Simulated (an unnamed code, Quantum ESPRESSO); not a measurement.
# From contact to tunnelling: vacuum gaps between two Pb(111) faces, part 2 of 4

How fast does transmission decay with width? The series: vacuum gaps between two Pb(111) faces.

Quantum ESPRESSO 7.5; plane-wave DFT, PBE, GBRV ultrasoft pseudopotentials; cross-check by the unnamed code with PAW datasets.

So far. Step 2 (SCF with pw.x, 3.5 Å): The run needed 8 iterations to bring the estimated error under 1e-07 Ry; the largest force on any atom, held or free, is 0.18 eV/Å.

## (3) The open system, 3.5 Å

Level of this step: transmission by pwcond, lead and junction from one cell; plane-wave DFT, PBE, GBRV ultrasoft pseudopotentials (Quantum ESPRESSO).

prefixt takes both regions from one run: the lead from 0 to bdl, the scattering region from bdl to bds (units of alat). ikind = 1 puts the same lead on both sides. The program's T_tot counts both spins in a run without spin; the tables below give T per spin.

Contents of j0.cond.in:

```
&inputcond
  outdir = './out'
  prefixt = 'j0.scf'
  tran_file = 'j0.cond.dat'
  bdl = 2.4494897422
  bds = 9.9655076113
  ikind = 1
  ewind = 4.0
  epsproj = 1e-05
  nz1 = 7
  energy0 = 0.4
  denergy = -0.4
/
10
  0.00000000 0.00000000 0.01562500
  0.00000000 0.12500000 0.09375000
  0.00000000 0.25000000 0.09375000
  0.00000000 0.37500000 0.09375000
  0.00000000 0.50000000 0.04687500
  0.12500000 0.25000000 0.09375000
  0.12500000 0.37500000 0.18750000
  0.12500000 0.50000000 0.18750000
  0.25000000 0.50000000 0.09375000
  0.25000000 0.62500000 0.09375000
3
```

Launch:

```bash
OMP_NUM_THREADS=1 mpirun -n 4 pwcond.x -in j0.cond.in > j0.cond.out
```

What it wrote:

```text
[banner, memory and clock lines left out]
Program PWCOND v.7.5 starts

          URL

     ./out/j0.scf.save/

     IMPORTANT: XC functional enforced from input :
     Exchange-correlation= PBE
                           (   1   4   3   4   0   0   0)
     Any further DFT definition will be discarded
     Please, verify this is what you really want

     Check: negative core charge=   -0.000009

     negative rho (up, down):  1.973E-01 0.000E+00
     Reading collected, re-writing distributed wavefunctions

===== INPUT FILE containing all the regions =====

     GEOMETRY:

     lattice parameter (alat)  =       6.7213  a.u.
     the volume                =    2620.5088 (a.u.)^3
     the cross section         =      39.1232 (a.u.)^2
     l of the unit cell        =       9.9655 (alat)
     number of atoms/cell      =           12
     number of atomic types    =            1

     crystal axes: (cart. coord. in units of alat)
               a(1) = (  1.0000  0.0000  0.0000 )
               a(2) = (  0.5000  0.8660  0.0000 )
               a(3) = (  0.0000  0.0000  9.9655 )

   Cartesian axes

     site n.     atom                  positions (alat units)
          1        Pb     tau(  1)=(  0.0000  0.0000  9.9655  )
          2        Pb     tau(  2)=(  0.5000  0.2887  0.8165  )
          3        Pb     tau(  3)=(  1.0000  0.5774  1.6330  )
          4        Pb     tau(  4)=(  0.0000  0.0000  2.4495  )
          5        Pb     tau(  5)=(  0.5000  0.2887  3.2660  )
          6        Pb     tau(  6)=(  1.0000  0.5774  4.0825  )
          7        Pb     tau(  7)=(  0.0000  0.0000  5.0665  )
          8        Pb     tau(  8)=(  0.5000  0.2887  5.8830  )
          9        Pb     tau(  9)=(  1.0000  0.5774  6.6995  )
         10        Pb     tau( 10)=(  0.0000  0.0000  7.5160  )
         11        Pb     tau( 11)=(  0.5000  0.2887  8.3325  )
         12        Pb     tau( 12)=(  1.0000  0.5774  9.1490  )

     nr1s                      =           27
     nr2s                      =           27
     nr3s                      =          270
     nr1sx                     =           27
     nr2sx                     =           27
     nr3sx                     =          270
     nr1                       =           32
     nr2                       =           32
     nr3                       =          320
     nr1x                      =           32
     nr2x                      =           32
     nr3x                      =          320

 _______________________________
  Radii of nonlocal spheres:

     type       ibeta     ang. mom.          radius (alat units)
       Pb         1         0                    0.3458
       Pb         2         0                    0.3458
       Pb         3         1                    0.3458
       Pb         4         1                    0.3458
       Pb         5         2                    0.3458
       Pb         6         2                    0.3458
----- General information -----

--- T calc. with identical leads (ikind=1) ---

     nrx                       =           27
     nry                       =           27
     nz1                       =            7

     energy0               =         4.0E-01
     denergy               =        -4.0E-01
     nenergy               =          3
     ecut2d                =         4.0E+01
     ewind                 =         4.0E+00
     epsproj               =         1.0E-05

     number of k_|| points=   10
                       cryst. coord.
        k(    1) = (   0.0000000   0.0000000), wk =   0.0156250
        k(    2) = (   0.0000000   0.1250000), wk =   0.0937500
        k(    3) = (   0.0000000   0.2500000), wk =   0.0937500
        k(    4) = (   0.0000000   0.3750000), wk =   0.0937500
        k(    5) = (   0.0000000   0.5000000), wk =   0.0468750
        k(    6) = (   0.1250000   0.2500000), wk =   0.0937500
        k(    7) = (   0.1250000   0.3750000), wk =   0.1875000
        k(    8) = (   0.1250000   0.5000000), wk =   0.1875000
        k(    9) = (   0.2500000   0.5000000), wk =   0.0937500
        k(   10) = (   0.2500000   0.6250000), wk =   0.0937500
----- Information about left/right lead -----

     nocros                   =           18
     noins                    =           36
     norb                     =           72
     norbf                    =          180
     nrz                      =           66

      iorb      type   ibeta   ang. mom.   m       position (alat)
        1        1       1        0        1   taunew(   1)=(  0.0000  0.0000  0.0000)
        2        1       2        0        1   taunew(   2)=(  0.0000  0.0000  0.0000)
        3        1       3        1        1   taunew(   3)=(  0.0000  0.0000  0.0000)
        4        1       3        1        2   taunew(   4)=(  0.0000  0.0000  0.0000)
        5        1       3        1        3   taunew(   5)=(  0.0000  0.0000  0.0000)
        6        1       4        1        1   taunew(   6)=(  0.0000  0.0000  0.0000)
        7        1       4        1        2   taunew(   7)=(  0.0000  0.0000  0.0000)
        8        1       4        1        3   taunew(   8)=(  0.0000  0.0000  0.0000)
        9        1       5        2        1   taunew(   9)=(  0.0000  0.0000  0.0000)
       10        1       5        2        2   taunew(  10)=(  0.0000  0.0000  0.0000)
       11        1       5        2        3   taunew(  11)=(  0.0000  0.0000  0.0000)
       12        1       5        2        4   taunew(  12)=(  0.0000  0.0000  0.0000)
       13        1       5        2        5   taunew(  13)=(  0.0000  0.0000  0.0000)
       14        1       6        2        1   taunew(  14)=(  0.0000  0.0000  0.0000)
       15        1       6        2        2   taunew(  15)=(  0.0000  0.0000  0.0000)
       16        1       6        2        3   taunew(  16)=(  0.0000  0.0000  0.0000)
       17        1       6        2        4   taunew(  17)=(  0.0000  0.0000  0.0000)
       18        1       6        2        5   taunew(  18)=(  0.0000  0.0000  0.0000)
       19        1       1        0        1   taunew(  19)=(  0.5000  0.2887  0.8165)
       20        1       2        0        1   taunew(  20)=(  0.5000  0.2887  0.8165)
       21        1       3        1        1   taunew(  21)=(  0.5000  0.2887  0.8165)
       22        1       3        1        2   taunew(  22)=(  0.5000  0.2887  0.8165)
       23        1       3        1        3   taunew(  23)=(  0.5000  0.2887  0.8165)
       24        1       4        1        1   taunew(  24)=(  0.5000  0.2887  0.8165)
       25        1       4        1        2   taunew(  25)=(  0.5000  0.2887  0.8165)
[...]
139        1       5        2        5   taunew( 139)=(  0.5000  0.2887  5.8830)
      140        1       6        2        1   taunew( 140)=(  0.5000  0.2887  5.8830)
      141        1       6        2        2   taunew( 141)=(  0.5000  0.2887  5.8830)
      142        1       6        2        3   taunew( 142)=(  0.5000  0.2887  5.8830)
      143        1       6        2        4   taunew( 143)=(  0.5000  0.2887  5.8830)
      144        1       6        2        5   taunew( 144)=(  0.5000  0.2887  5.8830)
      145        1       1        0        1   taunew( 145)=(  1.0000  0.5774  6.6995)
      146        1       2        0        1   taunew( 146)=(  1.0000  0.5774  6.6995)
      147        1       3        1        1   taunew( 147)=(  1.0000  0.5774  6.6995)
      148        1       3        1        2   taunew( 148)=(  1.0000  0.5774  6.6995)
      149        1       3        1        3   taunew( 149)=(  1.0000  0.5774  6.6995)
      150        1       4        1        1   taunew( 150)=(  1.0000  0.5774  6.6995)
      151        1       4        1        2   taunew( 151)=(  1.0000  0.5774  6.6995)
      152        1       4        1        3   taunew( 152)=(  1.0000  0.5774  6.6995)
      153        1       5        2        1   taunew( 153)=(  1.0000  0.5774  6.6995)
      154        1       5        2        2   taunew( 154)=(  1.0000  0.5774  6.6995)
      155        1       5        2        3   taunew( 155)=(  1.0000  0.5774  6.6995)
      156        1       5        2        4   taunew( 156)=(  1.0000  0.5774  6.6995)
      157        1       5        2        5   taunew( 157)=(  1.0000  0.5774  6.6995)
      158        1       6        2        1   taunew( 158)=(  1.0000  0.5774  6.6995)
      159        1       6        2        2   taunew( 159)=(  1.0000  0.5774  6.6995)
      160        1       6        2        3   taunew( 160)=(  1.0000  0.5774  6.6995)
      161        1       6        2        4   taunew( 161)=(  1.0000  0.5774  6.6995)
      162        1       6        2        5   taunew( 162)=(  1.0000  0.5774  6.6995)
      163        1       1        0        1   taunew( 163)=(  0.0000  0.0000  7.5160)
      164        1       2        0        1   taunew( 164)=(  0.0000  0.0000  7.5160)
      165        1       3        1        1   taunew( 165)=(  0.0000  0.0000  7.5160)
      166        1       3        1        2   taunew( 166)=(  0.0000  0.0000  7.5160)
      167        1       3        1        3   taunew( 167)=(  0.0000  0.0000  7.5160)
      168        1       4        1        1   taunew( 168)=(  0.0000  0.0000  7.5160)
      169        1       4        1        2   taunew( 169)=(  0.0000  0.0000  7.5160)
      170        1       4        1        3   taunew( 170)=(  0.0000  0.0000  7.5160)
      171        1       5        2        1   taunew( 171)=(  0.0000  0.0000  7.5160)
      172        1       5        2        2   taunew( 172)=(  0.0000  0.0000  7.5160)
      173        1       5        2        3   taunew( 173)=(  0.0000  0.0000  7.5160)
      174        1       5        2        4   taunew( 174)=(  0.0000  0.0000  7.5160)
      175        1       5        2        5   taunew( 175)=(  0.0000  0.0000  7.5160)
      176        1       6        2        1   taunew( 176)=(  0.0000  0.0000  7.5160)
      177        1       6        2        2   taunew( 177)=(  0.0000  0.0000  7.5160)
      178        1       6        2        3   taunew( 178)=(  0.0000  0.0000  7.5160)
      179        1       6        2        4   taunew( 179)=(  0.0000  0.0000  7.5160)
      180        1       6        2        5   taunew( 180)=(  0.0000  0.0000  7.5160)
 ngper, shell number =          121          15
 ngper, n2d =          121         106
---  E-Ef =    0.4000000  k =    0.0000000   0.0000000
---  ie =          1  ik =          1
 Nchannels of the left tip =            1
 Right moving states:
   k1(2pi/a)   k2(2pi/a)   E-Ef (eV)
   0.2288408  -0.0000003   0.4000000
 Left moving states:
   k1(2pi/a)   k2(2pi/a)   E-Ef (eV)
  -0.2288408  -0.0000003   0.4000000

 to transmit
 Band j to band i transmissions and reflections:
    j         i     |T_ij|^2    |R_ij|^2

    1 -->     1     0.93222     0.06778
   Total T_j, R_j =    0.93222  0.06778

E-Ef(ev), T(x2 spins) =    0.4000000   1.8644431
---  E-Ef =    0.0000000  k =    0.0000000   0.0000000
---  ie =          2  ik =          1
 Nchannels of the left tip =            1
 Right moving states:
   k1(2pi/a)   k2(2pi/a)   E-Ef (eV)
   0.1849564  -0.0000003   0.0000000
 Left moving states:
   k1(2pi/a)   k2(2pi/a)   E-Ef (eV)
  -0.1849564  -0.0000003   0.0000000

 to transmit
 Band j to band i transmissions and reflections:
    j         i     |T_ij|^2    |R_ij|^2

    1 -->     1     0.93227     0.06773
   Total T_j, R_j =    0.93227  0.06773

E-Ef(ev), T(x2 spins) =    0.0000000   1.8645498
---  E-Ef =   -0.4000000  k =    0.0000000   0.0000000
---  ie =          3  ik =          1
 Nchannels of the left tip =            1
 Right moving states:
   k1(2pi/a)   k2(2pi/a)   E-Ef (eV)
   0.1400391  -0.0000003  -0.4000000
 Left moving states:
   k1(2pi/a)   k2(2pi/a)   E-Ef (eV)
  -0.1400391  -0.0000003  -0.4000000

 to transmit
 Band j to band i transmissions and reflections:
    j         i     |T_ij|^2    |R_ij|^2

    1 -->     1     0.93087     0.06913
   Total T_j, R_j =    0.93087  0.06913

E-Ef(ev), T(x2 spins) =   -0.4000000   1.8617374
 ngper, shell number =          121          63
 ngper, n2d =          121         107
[... further energies and points left out ...]
---  E-Ef =    0.4000000  k =    0.2500000   0.6250000
---  ie =          1  ik =         10
 Nchannels of the left tip =            1
 Right moving states:
   k1(2pi/a)   k2(2pi/a)   E-Ef (eV)
   0.2141592  -0.0000001   0.4000000
 Left moving states:
   k1(2pi/a)   k2(2pi/a)   E-Ef (eV)
  -0.2141592  -0.0000001   0.4000000

 to transmit
 Band j to band i transmissions and reflections:
    j         i     |T_ij|^2    |R_ij|^2

    1 -->     1     0.82316     0.17684
   Total T_j, R_j =    0.82316  0.17684

E-Ef(ev), T(x2 spins) =    0.4000000   1.6463122
---  E-Ef =    0.0000000  k =    0.2500000   0.6250000
---  ie =          2  ik =         10
 Nchannels of the left tip =            1
 Right moving states:
   k1(2pi/a)   k2(2pi/a)   E-Ef (eV)
   0.1172958  -0.0000001   0.0000000
 Left moving states:
   k1(2pi/a)   k2(2pi/a)   E-Ef (eV)
  -0.1172958  -0.0000001   0.0000000

 to transmit
 Band j to band i transmissions and reflections:
    j         i     |T_ij|^2    |R_ij|^2

    1 -->     1     0.75979     0.24021
   Total T_j, R_j =    0.75979  0.24021

E-Ef(ev), T(x2 spins) =    0.0000000   1.5195847
---  E-Ef =   -0.4000000  k =    0.2500000   0.6250000
---  ie =          3  ik =         10
 Nchannels of the left tip =            3
 Right moving states:
   k1(2pi/a)   k2(2pi/a)   E-Ef (eV)
   0.0131594  -0.0000001  -0.4000000
   0.4329718   0.0000001  -0.4000000
   0.4863982  -0.0000002  -0.4000000
 Left moving states:
   k1(2pi/a)   k2(2pi/a)   E-Ef (eV)
  -0.0131594  -0.0000001  -0.4000000
  -0.4329718   0.0000001  -0.4000000
  -0.4863982  -0.0000002  -0.4000000

 to transmit
 Band j to band i transmissions and reflections:
    j         i     |T_ij|^2    |R_ij|^2

    1 -->     1     0.27133     0.22184
    1 -->     2     0.08653     0.18888
    1 -->     3     0.08466     0.14676
   Total T_j, R_j =    0.44252  0.55748

    2 -->     1     0.09153     0.18888
    2 -->     2     0.18325     0.03202
    2 -->     3     0.06380     0.44052
   Total T_j, R_j =    0.33858  0.66142

    3 -->     1     0.07798     0.14676
    3 -->     2     0.07028     0.44052
    3 -->     3     0.13495     0.12951
   Total T_j, R_j =    0.28321  0.71679

E-Ef(ev), T(x2 spins) =   -0.4000000   2.1286185
   T_tot     0.40000      0.23262E+01
   T_tot     0.00000      0.19611E+01
   T_tot    -0.40000      0.19512E+01

Note: The following floating-point exceptions are signalling: IEEE_UNDERFLOW_FLAG
Note: The following floating-point exceptions are signalling: IEEE_UNDERFLOW_FLAG
Note: The following floating-point exceptions are signalling: IEEE_UNDERFLOW_FLAG
Note: The following floating-point exceptions are signalling: IEEE_UNDERFLOW_FLAG
```

Numbers from this step:

```
lead channels at the Fermi level, one spin : 1.234
transmission at the Fermi level, one spin  : 0.9806
conductance                                : 0.9806 G₀
```

Per spin; mean over the k mesh across the current. The open channels, zone mean by energy, zero at the Fermi level:

| energy (eV) | open channels, zone mean |
| --- | --- |
| -0.400 | 1.42 |
| 0.000 | 1.23 |
| 0.400 | 1.52 |

Per spin; mean over the k mesh across the current. The transmission, zone mean by energy, zero at the Fermi level:

| energy (eV) | transmission, zone mean |
| --- | --- |
| -0.400 | 0.976 |
| 0.000 | 0.981 |
| 0.400 | 1.16 |

At 0.000 eV; k in fractions of b1, b2. Transmission by k point:

| k1 | k2 | weight | t | channels |
| --- | --- | --- | --- | --- |
| 0 | 0 | 0.01562 | 0.9323 | 1 |
| 0 | 0.125 | 0.09375 | 0.9388 | 1 |
| 0 | 0.25 | 0.09375 | 0.9628 | 2 |
| 0 | 0.375 | 0.09375 | 0.9574 | 1 |
| 0 | 0.5 | 0.04688 | 0 | 0 |
| 0.125 | 0.25 | 0.09375 | 0.9655 | 1 |
| 0.125 | 0.375 | 0.1875 | 1.619 | 2 |
| 0.125 | 0.5 | 0.1875 | 0.9006 | 1 |
| 0.25 | 0.5 | 0.09375 | 0.6806 | 1 |
| 0.25 | 0.625 | 0.09375 | 0.7598 | 1 |

[end of part 2 of 4]

[Logs are printed without paths, hosts, clocks, repeated set-up lines and the standing remarks that a program may print on its own settings, such as how far it seeks lower states.]

[Hosts, paths, dates, database ids (printed as entryN), source tags and the programs' standing remarks are cut or masked in the printed files.]

[Maps of the electrostatic potential energy from the unnamed code leave out the sawtooth potential of an applied field or a dipole correction, so their vacuum need not be flat; planar profiles and work functions include it.]
